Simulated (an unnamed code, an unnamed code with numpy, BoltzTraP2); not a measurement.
# Carriers in NaCuI2 (invented, alpha-NaFeO2 type), part 3 of 3

Wanted: the gap, valleys, effective masses and constant-relaxation-time transport of NaCuI2 (invented, alpha-NaFeO2 type).

unnamed code; DFT PBE, scalar-relativistic, plane waves, PAW.

So far, gap on the ground-state mesh (eV): step 2 (a first look on a coarse mesh) 1.41; step 3 (relaxing cell and atoms) 1.51; step 4 (relaxing cell and atoms, k-mesh 9×9×9, smearing width 0.02 eV) 1.54; step 7 (k-mesh 9×9×9, smearing width 0.01 eV, other band count) 1.54.

## 8. Boltzmann transport at constant relaxation time

Boltzmann transport with one relaxation time: doping only moves the chemical potential, and τ drops out of the Seebeck and Hall coefficients.

This step: DFT PBE, scalar-relativistic, plane waves, PAW (unnamed code with numpy post-processing).

Numbers from this step:

| Quantity | Value |
| --- | --- |
| hole density-of-states mass at 300 K | 5.29 m_e, all valleys |
| electron density-of-states mass at 300 K | 0.888 m_e, all valleys; rough where light |
| gap used | 1.496 eV |

Rigid bands, constant relaxation time; rows that the mesh does not resolve are left out; y agrees with x. Transport, by row, the first 40 of 48 rows:

```csv
T (K),"doping (cm^-3, + holes)",mu - E_VBM (eV),S x (uV/K),S z (uV/K),sigma/tau x (1/(Ω m s)),sigma/tau z (1/(Ω m s)),kappa_e/tau x (W/(m K s)),kappa_e/tau z (W/(m K s)),S² sigma/tau x (W/(m K² s)),S² sigma/tau z (W/(m K² s)),"R_H, B along z (cm³/C)",Lorenz number (1e-8 V²/K²),conductivity mass (m_e),minority/majority carriers,mean S with tau ~ 1/DOS (uV/K)
300,-1.00e21,1.857,-30.2,-28.1,6.68e19,5.45e19,4.81e14,3.90e14,6.09e10,4.29e10,-0.00631,2.39,0.45,1.90e-32,-14.2
300,-3.00e20,1.666,-64,-62.6,2.15e19,1.84e19,1.47e14,1.25e14,8.82e10,7.20e10,-0.021,2.28,0.413,1.10e-28,-39.8
300,-1.00e20,1.575,-119.1,-118,7.25e18,6.27e18,4.62e13,3.97e13,1.03e11,8.73e10,-0.062,2.12,0.407,1.10e-26,-83.4
300,-3.00e19,1.518,-201.6,-200.4,2.17e18,1.89e18,1.31e13,1.13e13,8.81e10,7.58e10,-0.204,2.01,0.407,3.20e-25,-155.6
300,-1.00e19,1.481,-288.6,-287.5,7.22e17,6.30e17,4.26e12,3.68e12,6.02e10,5.21e10,-0.609,1.96,0.408,4.00e-24,-238.6
300,-3.00e18,1.447,-389.5,-388.4,2.17e17,1.89e17,1.26e12,1.09e12,3.29e10,2.85e10,-2.03,1.94,0.408,4.90e-23,-337.8
300,-1.00e18,1.418,-483.3,-482.3,7.22e16,6.30e16,4.20e11,3.63e11,1.69e10,1.47e10,-6.08,1.93,0.408,4.60e-22,-431.1
300,-1.00e17,1.358,-681.3,-680.3,7.22e15,6.30e15,4.19e10,3.62e10,3.35e9,2.92e9,-60.8,1.93,0.407,4.70e-20,-629
300,1.00e17,0.2074,938.7,955.1,1.56e15,3.06e14,1.02e10,3.02e9,1.38e9,2.80e8,88.4,2.28,2.46,4.70e-20,844.5
300,1.00e18,0.1479,740.3,756.8,1.56e16,3.06e15,1.02e11,3.02e10,8.56e9,1.75e9,8.83,2.28,2.46,4.70e-22,646.1
300,3.00e18,0.1194,645.7,662.3,4.69e16,9.19e15,3.07e11,9.07e10,1.95e10,4.03e9,2.94,2.28,2.46,5.20e-23,551.5
300,1.00e19,0.0881,542.3,559.2,1.56e17,3.06e16,1.02e12,3.02e11,4.59e10,9.57e9,0.88,2.28,2.46,4.60e-24,448.1
300,3.00e19,0.0592,448.5,466.4,4.68e17,9.16e16,3.06e12,9.05e11,9.42e10,1.99e10,0.291,2.28,2.47,5.00e-25,354.5
300,1.00e20,0.0264,347.8,368.9,1.56e18,3.03e17,1.01e13,3.00e12,1.89e11,4.13e10,0.085,2.27,2.47,4.30e-26,254.5
300,3.00e20,-0.0063,260.9,290.4,4.67e18,9.00e17,2.99e13,8.76e12,3.18e11,7.59e10,0.0262,2.23,2.48,4.00e-27,169.6
300,1.00e21,-0.0499,176.9,224.7,1.54e19,3.08e18,9.24e13,2.61e13,4.80e11,1.56e11,0.0061,2.08,2.5,2.20e-28,94.3
600,-1.00e21,1.85,-59.8,-55.1,6.60e19,5.34e19,9.07e14,7.14e14,2.36e11,1.62e11,-0.00632,2.27,0.456,3.60e-16,-29.3
600,-3.00e20,1.652,-117.6,-114.5,2.12e19,1.79e19,2.67e14,2.20e14,2.93e11,2.35e11,-0.021,2.08,0.421,5.50e-14,-79
600,-1.00e20,1.547,-192.8,-190.2,7.16e18,6.13e18,8.48e13,7.08e13,2.66e11,2.22e11,-0.0624,1.96,0.413,1.30e-12,-146.7
600,-3.00e19,1.467,-288.2,-285.9,2.16e18,1.85e18,2.48e13,2.08e13,1.79e11,1.51e11,-0.207,1.9,0.411,2.00e-11,-237.5
600,-1.00e19,1.404,-380.3,-378,7.19e17,6.19e17,8.18e12,6.87e12,1.04e11,8.84e10,-0.62,1.88,0.411,2.00e-10,-327.9
600,-3.00e18,1.34,-483.1,-480.8,2.16e17,1.86e17,2.45e12,2.06e12,5.04e10,4.30e10,-2.07,1.88,0.411,2.30e-9,-430.1
600,-1.00e18,1.283,-577.5,-575.2,7.19e16,6.20e16,8.15e11,6.85e11,2.40e10,2.05e10,-6.19,1.87,0.411,2.10e-8,-524.3
600,-1.00e17,1.164,-775.8,-773.5,7.19e15,6.20e15,8.15e10,6.84e10,4.33e9,3.71e9,-61.9,1.87,0.411,2.10e-6,-722.5
600,1.00e17,0.4875,1032,1084,1.30e15,3.58e14,9.62e9,3.50e9,1.39e9,4.20e8,52.8,1.28,2.85,2.10e-6,962.4
600,1.00e18,0.3684,833.8,885.3,1.30e16,3.58e15,9.54e10,3.43e10,9.07e9,2.81e9,5.28,1.26,2.85,2.10e-8,764.9
600,3.00e18,0.3116,739.1,790.7,3.91e16,1.07e16,2.86e11,1.03e11,2.14e10,6.71e9,1.76,1.26,2.85,2.30e-9,670.3
600,1.00e19,0.2493,635.4,686.9,1.30e17,3.58e16,9.53e11,3.43e11,5.27e10,1.69e10,0.527,1.26,2.85,2.10e-10,566.7
600,3.00e19,0.1923,540.8,592.4,3.91e17,1.08e17,2.86e12,1.03e12,1.14e11,3.77e10,0.175,1.26,2.85,2.30e-11,472.4
600,1.00e20,0.1293,437.5,489.1,1.30e18,3.59e17,9.46e12,3.40e12,2.49e11,8.59e10,0.0517,1.26,2.86,2.10e-12,369.9
600,3.00e20,0.0705,343.8,395.5,3.87e18,1.08e18,2.79e13,1.00e13,4.57e11,1.69e11,0.0166,1.24,2.88,2.20e-13,278.7
600,1.00e21,0.0018,242.9,294.1,1.26e19,3.68e18,8.83e13,3.19e13,7.41e11,3.19e11,0.00437,1.21,2.94,1.70e-14,186.1
900,-1.00e21,1.837,-87.4,-79.2,6.47e19,5.16e19,1.26e15,9.40e14,4.94e11,3.24e11,-0.00633,2.13,0.467,1.40e-10,-45.3
900,-3.00e20,1.628,-159.1,-153.7,2.07e19,1.73e19,3.72e14,2.93e14,5.24e11,4.08e11,-0.021,1.96,0.432,6.90e-9,-111.9
900,-1.00e20,1.503,-241.9,-237.3,7.02e18,5.92e18,1.21e14,9.62e13,4.11e11,3.33e11,-0.0628,1.88,0.424,1.00e-7,-190.4
900,-3.00e19,1.395,-341.1,-336.7,2.12e18,1.79e18,3.57e13,2.86e13,2.46e11,2.03e11,-0.209,1.84,0.421,1.40e-6,-287.3
900,-1.00e19,1.306,-434.4,-430.1,7.06e17,5.99e17,1.18e13,9.51e12,1.33e11,1.11e11,-0.626,1.83,0.42,1.30e-5,-379.8
900,-3.00e18,1.211,-537.6,-533.3,2.12e17,1.80e17,3.57e12,2.85e12,6.13e10,5.12e10,-2.08,1.84,0.42,1.50e-4,-482.7
900,-1.00e18,1.126,-631.7,-627.6,7.08e16,6.00e16,1.24e12,9.70e11,2.82e10,2.37e10,-6.24,1.9,0.42,0.0013,-577.1
900,-1.00e17,0.9555,-788.7,-803.1,8.03e15,6.76e15,6.06e11,2.77e11,5.00e9,4.36e9,-54.1,7.25,-,0.11,-764.7
```

Mean of the diagonal. The Seebeck coefficient by p-type doping:

| p-type doping (cm^-3) | 300 K (μV/K) | 600 K (μV/K) | 900 K (μV/K) |
| --- | --- | --- | --- |
| 1.0e17 | 944 | 1049 | 42.2 |
| 1.0e18 | 746 | 851 | 851 |
| 3.0e18 | 651 | 756 | 780 |
| 1.0e19 | 548 | 653 | 680 |
| 3.0e19 | 454 | 558 | 585 |
| 1.0e20 | 355 | 455 | 482 |
| 3.0e20 | 271 | 361 | 387 |
| 1.0e21 | 193 | 260 | 283 |

The density of states has structure finer than the step of the table below, so its rows give means over 0.2 eV, whole bins alone (the curve runs from -1.5 to 2.98 eV). Peaks (eV: height): -1.02: 28.0, -0.90: 39.2, -0.18: 12.2.

The density of states by energy, zero at the valence-band maximum; means over each step:

```
energy (eV)  density of states (states/eV/cell)
       -1.4                               0.335
       -1.2                                   0
       -1.0                                19.0
       -0.8                                11.0
       -0.6                               0.758
       -0.4                                8.33
       -0.2                                9.67
        0.0                                1.24
        0.2                                   0
        0.4                                   0
        0.6                                   0
        0.8                                   0
        1.0                                   0
        1.2                                   0
        1.4                             0.00170
        1.6                               0.222
        1.8                               0.461
        2.0                               0.703
        2.2                                1.07
        2.4                                1.47
        2.6                                2.07
        2.8                                2.45
```

Settings: bands on 18×18×18 points, 3242 star functions (5 a point), sums on 120×120×120; no shift of the gap.

The thermal density-of-states mass of electrons, 0.89 mₑ, agrees with 0.87 mₑ from the curvature and the valley count.

## 9. The same bands in BoltzTraP2

BoltzTraP2 reads the same dense bands, as an independent check.

This step: DFT PBE, scalar-relativistic, plane waves, PAW; rigid bands, constant relaxation time (BoltzTraP2 26.3.1).

Command:

```console
$ btp2 -vv -n 2 interpolate -m 8 -e -0.1 -E 0.1 boltztrap.boltztrap
$ btp2 -vv -n 2 integrate interpolation.bt2 250:800:250
```

Numbers of over 12 decimals in the logs are rounded to 6 here.

Output:

```text
[... loader messages cut ...]
INFO    │ successfully loaded a VASP calculation
INFO    │ Fermi energy: 0.278462
INFO    │ Number of independent second-order linear response tensors: 2
INFO    │ Nvalence (before BANDANA) = 62.0
INFO    │ BANDANA output
INFO    │ 23 0.138141 0.197782 True
INFO    │ 24 0.147073 0.200106 True
INFO    │ 25 0.157282 0.200106 True
INFO    │ 26 0.211338 0.215826 True
INFO    │ 27 0.212507 0.219308 True
INFO    │ 28 0.216399 0.222200 True
INFO    │ 29 0.229641 0.250967 True
INFO    │ 30 0.237554 0.250967 True
INFO    │ 31 0.305957 0.367013 True
INFO    │ 32 0.373580 0.426488 True
INFO    │ Nvalence (after BANDANA chops off low and high lying bands) = 16.0
INFO    │ there are 580 irreducible k points in the input
INFO    │ 4640 irreducible k points have been requested
INFO    │ 12 unique rotations
INFO    │ 55680 total k points in the sphere
INFO    │ 4851 irreducible k points have been generated
INFO    │ the interpolation took 1.8 s
INFO    │ about to save the results to <dir>
INFO    │ saving the results took 0.339 s
INFO    │ successfully loaded a BT2 calculation
INFO    │ Fermi energy: 0.278462
INFO    │ sucessfully loaded interpolation.bt2
INFO    │ rebuilding the bands took 3.23 s
INFO    │ computing the DOS took 2.18 s
INFO    │ smoothing the DOS took 0.000754 s
INFO    │ Temperatures: [250. 500. 750.]
INFO    │ Fermi level from DFT: 0.278462
INFO    │ Refined Fermi level: 0.278458
INFO    │ Intrinsic chemical potential for each T: [0.27845802 0.27845802 0.27845802]
INFO    │ Chemical potentials: [0.15965327 0.16004863 0.16044399 0.16083934 0.1612347  0.16163006
INFO    │  ...
INFO    │ computing the FD moments took 0.189 s
INFO    │ trace output file: interpolation.trace
INFO    │ conductivity/seebeck output file: interpolation.condtens
INFO    │ Hall coefficient output file: interpolation.halltens
INFO    │ JSON output file: interpolation.btj
```

Run time: 14 s. Hardware: 2 threads of Intel Xeon Platinum 8488C (Sapphire Rapids), shared host; peak memory 1.4 GiB.

Resolved: 1.6 or more steps of the interpolation mesh to the thermal or Fermi wavevector, and some 400 points in the thermal shell; interpolated between the rows of .condtens and .halltens to the stated doping; y agrees with x. Transport, by row:

| T (K) | doping (cm^-3, + holes) | mu - E_VBM (eV) | S x (uV/K) | S z (uV/K) | sigma/tau x (1/(Ω m s)) | sigma/tau z (1/(Ω m s)) | kappa_e/tau x (W/(m K s)) | kappa_e/tau z (W/(m K s)) | R_H xyz, B along z (cm³/C) | resolved by the mesh |
| --- | --- | --- | --- | --- | --- | --- | --- | --- | --- | --- |
| 250 | -1.00e21 | 1.858 | -26.1 | -23.4 | 6.66e19 | 5.45e19 | 4.05e14 | 3.29e14 | -0.00633 | yes |
| 250 | -3.00e20 | 1.667 | -54.1 | -52.7 | 2.15e19 | 1.83e19 | 1.26e14 | 1.07e14 | -0.021 | yes |
| 250 | -1.00e20 | 1.578 | -103 | -103 | 7.32e18 | 6.29e18 | 3.93e13 | 3.39e13 | -0.0614 | yes |
| 250 | -3.00e19 | 1.524 | -180.9 | -178.7 | 2.17e18 | 1.89e18 | 1.11e13 | 9.76e12 | -0.203 | no |
| 250 | -1.00e19 | 1.491 | -266.1 | -262.2 | 7.17e17 | 6.32e17 | 3.57e12 | 3.16e12 | -0.611 | yes |
| 250 | -1.00e18 | 1.437 | -459.4 | -455.2 | 7.14e16 | 6.34e16 | 3.51e11 | 3.10e11 | -6.13 | yes |
| 250 | 1.00e18 | 0.1159 | 706.6 | 702.4 | 1.58e16 | 3.05e15 | 9.11e10 | 2.42e10 | 9.91 | yes |
| 250 | 1.00e19 | 0.066 | 508.8 | 505.3 | 1.58e17 | 3.05e16 | 9.14e11 | 2.44e11 | 0.988 | yes |
| 250 | 3.00e19 | 0.0417 | 415.4 | 413.1 | 4.74e17 | 9.09e16 | 2.75e12 | 7.33e11 | 0.327 | yes |
| 250 | 1.00e20 | 0.0137 | 315.9 | 317.8 | 1.58e18 | 2.98e17 | 9.18e12 | 2.46e12 | 0.0952 | yes |
| 250 | 3.00e20 | -0.0155 | 232.5 | 245.7 | 4.74e18 | 8.64e17 | 2.74e13 | 7.38e12 | 0.0292 | yes |
| 250 | 1.00e21 | -0.0561 | 156.7 | 197.4 | 1.57e19 | 2.89e18 | 8.59e13 | 2.26e13 | 0.00657 | yes |
| 500 | -1.00e21 | 1.853 | -50.2 | -46.3 | 6.63e19 | 5.38e19 | 7.72e14 | 6.16e14 | -0.00632 | yes |
| 500 | -3.00e20 | 1.658 | -101.1 | -98.7 | 2.13e19 | 1.81e19 | 2.29e14 | 1.91e14 | -0.021 | yes |
| 500 | -1.00e20 | 1.559 | -171.7 | -170 | 7.22e18 | 6.19e18 | 7.22e13 | 6.09e13 | -0.0621 | yes |
| 500 | -3.00e19 | 1.486 | -265.1 | -263.1 | 2.17e18 | 1.87e18 | 2.09e13 | 1.78e13 | -0.206 | yes |
| 500 | -1.00e19 | 1.433 | -356.4 | -354.2 | 7.22e17 | 6.24e17 | 6.88e12 | 5.88e12 | -0.617 | yes |
| 500 | -1.00e18 | 1.331 | -553.3 | -550.8 | 7.22e16 | 6.25e16 | 6.83e11 | 5.85e11 | -6.17 | yes |
| 500 | 1.00e18 | 0.2912 | 814.6 | 865.6 | 1.40e16 | 3.45e15 | 1.03e11 | 3.54e10 | 5.99 | yes |
| 500 | 1.00e19 | 0.1919 | 616.3 | 667.4 | 1.40e17 | 3.45e16 | 1.03e12 | 3.53e11 | 0.597 | yes |
| 500 | 3.00e19 | 0.1443 | 521.9 | 573 | 4.20e17 | 1.04e17 | 3.09e12 | 1.06e12 | 0.198 | yes |
| 500 | 1.00e20 | 0.0916 | 418.9 | 470.4 | 1.40e18 | 3.46e17 | 1.02e13 | 3.49e12 | 0.0584 | yes |
| 500 | 3.00e20 | 0.0419 | 326.2 | 378.6 | 4.16e18 | 1.04e18 | 3.01e13 | 1.02e13 | 0.0185 | yes |
| 500 | 1.00e21 | -0.0177 | 228 | 281.3 | 1.35e19 | 3.59e18 | 9.38e13 | 3.16e13 | 0.00474 | yes |
| 750 | -1.00e21 | 1.844 | -74 | -67.6 | 6.54e19 | 5.26e19 | 1.09e15 | 8.40e14 | -0.00632 | yes |
| 750 | -3.00e20 | 1.641 | -139.5 | -135.5 | 2.10e19 | 1.76e19 | 3.21e14 | 2.59e14 | -0.021 | yes |
| 750 | -1.00e20 | 1.527 | -219.2 | -215.9 | 7.11e18 | 6.04e18 | 1.03e14 | 8.43e13 | -0.0625 | yes |
| 750 | -3.00e19 | 1.433 | -317.1 | -313.9 | 2.14e18 | 1.83e18 | 3.03e13 | 2.49e13 | -0.208 | yes |
| 750 | -1.00e19 | 1.357 | -410 | -406.8 | 7.14e17 | 6.10e17 | 1.00e13 | 8.28e12 | -0.622 | yes |
| 750 | -1.00e18 | 1.206 | -607.5 | -604.3 | 7.14e16 | 6.11e16 | 9.98e11 | 8.25e11 | -6.22 | yes |
| 750 | 1.00e18 | 0.4885 | 851.8 | 899.5 | 1.17e16 | 3.65e15 | 8.65e10 | 3.46e10 | 4.59 | yes |
| 750 | 1.00e19 | 0.3397 | 653.6 | 701.5 | 1.17e17 | 3.65e16 | 8.36e11 | 3.21e11 | 0.459 | yes |
| 750 | 3.00e19 | 0.2685 | 558.9 | 606.9 | 3.50e17 | 1.09e17 | 2.51e12 | 9.61e11 | 0.153 | yes |
| 750 | 1.00e20 | 0.1901 | 455.3 | 503.2 | 1.16e18 | 3.65e17 | 8.32e12 | 3.19e12 | 0.0453 | yes |
| 750 | 3.00e20 | 0.1174 | 361 | 408.6 | 3.46e18 | 1.10e18 | 2.46e13 | 9.48e12 | 0.0147 | yes |
| 750 | 1.00e21 | 0.034 | 258.2 | 304.9 | 1.12e19 | 3.70e18 | 7.90e13 | 3.08e13 | 0.00399 | yes |

## 10. Transport again, with the gap or the interpolation changed

Another number of star functions tests whether the interpolation has settled.

This step: DFT PBE, scalar-relativistic, plane waves, PAW (unnamed code with numpy post-processing).

This step gave:

```yaml
electron_density_of_states_mass_at_300_k: 0.887 m_e, all valleys; rough where light
```

Mean of the diagonal. The Seebeck coefficient by n-type doping:

```
n-type doping (cm^-3)  300 K (μV/K)  600 K (μV/K)  900 K (μV/K)
               1.0e17          -681          -775          -794
               1.0e18          -483          -577          -630
               3.0e18          -389          -482          -536
               1.0e19          -288          -380          -433
               3.0e19          -201          -287          -340
               1.0e20          -119          -192          -240
               3.0e20         -63.6          -116          -157
               1.0e21         -29.5         -58.2         -84.6
```

Mean of the diagonal. Seebeck coefficient against p-type doping:

| p-type doping (cm^-3) | 300 K (μV/K) | 600 K (μV/K) | 900 K (μV/K) |
| --- | --- | --- | --- |
| 1.0e17 | 944 | 1049 | 42.5 |
| 1.0e18 | 746 | 851 | 851 |
| 3.0e18 | 651 | 756 | 781 |
| 1.0e19 | 548 | 653 | 680 |
| 3.0e19 | 454 | 558 | 585 |
| 1.0e20 | 355 | 455 | 482 |
| 3.0e20 | 271 | 361 | 387 |
| 1.0e21 | 193 | 260 | 283 |

Settings: bands on 18×18×18 points, 1320 star functions (2 a point), sums on 90×90×90; no shift of the gap.

For p-type 1e18 cm⁻³ at 900 K the Seebeck coefficient goes from 851 to 851 µV/K.

## 11. Outcome

```
gap                                                      : 1.496 eV, indirect
valence-band maximum                                     : T
conduction-band minimum                                  : F
electron masses (mₑ)                                     : 0.319, 0.38, 0.596
electron valleys                                         : 3
hole masses along [100], from the top branch down (mₑ)   : 3.17, 0.454
hole masses along [001], from the top branch down (mₑ)   : 6.24, 6.24
Seebeck coefficient at 300 K, n-type 1e19 cm⁻³ (x, y, z) : -289, -289, -288 µV/K
Seebeck coefficient at 300 K, p-type 1e19 cm⁻³ (x, y, z) : 542, 542, 559 µV/K
```

**Reading.** NaCuI2 (invented, alpha-NaFeO2 type) has an indirect gap of 1.50 eV at this level, from T to F, with conductivity masses of 0.40 mₑ (from the curvature) for electrons and 2.5 mₑ (thermal average) for holes. The conduction valley is anisotropic: its heaviest mass is 1.9 times its lightest. A second conduction valley lies only 0.047 eV higher, within a few kT at 300 K, so it holds a share of the electrons that grows with its mass, and the mass of the lowest valley alone does not describe them. The valence top is 2-fold degenerate, so holes have several branches whose masses depend on direction. At 1e20 cm⁻³ and 300 K the power factor over τ is larger for holes, by a factor of 1.4; equal relaxation times are assumed, which favours heavy bands. At low doping and high temperature, carriers excited across this gap cut the Seebeck coefficient and raise the Lorenz number. Between 1e17 and 1e18 cm⁻³ the Seebeck coefficient of holes falls by 198 µV/K, the (k/e) ln 10 = 198 µV/K a decade of a non-degenerate gas. At 300 K and 1e18 cm⁻³ the holes give a Lorenz number of 2.28e-8 V²/K², against 1.86e-8 for one parabolic band: non-parabolic or further bands raise it, and so does an edge that the interpolation resolves poorly, so the value is rough. Semilocal functionals usually give gaps that are too small, and light masses that are too light along with them. Spin–orbit coupling is left out, which can shift and split bands of the heavier elements. The structure was built on a prototype and is not known to exist; its stability against other structures was not tested. A zone-centre mode is imaginary: this structure is unstable and would distort. An elastic constant combination is negative: this structure is mechanically unstable.

[Launcher and loader lines and one remark on files are left out of these logs.]

[Logs are printed without paths, hosts, clocks, repeated set-up lines and the standing remarks that a program may print on its own settings, such as how far it seeks lower states.]

[Hosts, paths, dates, database ids (printed as entryN), source tags and the programs' standing remarks are cut or masked in the printed files.]
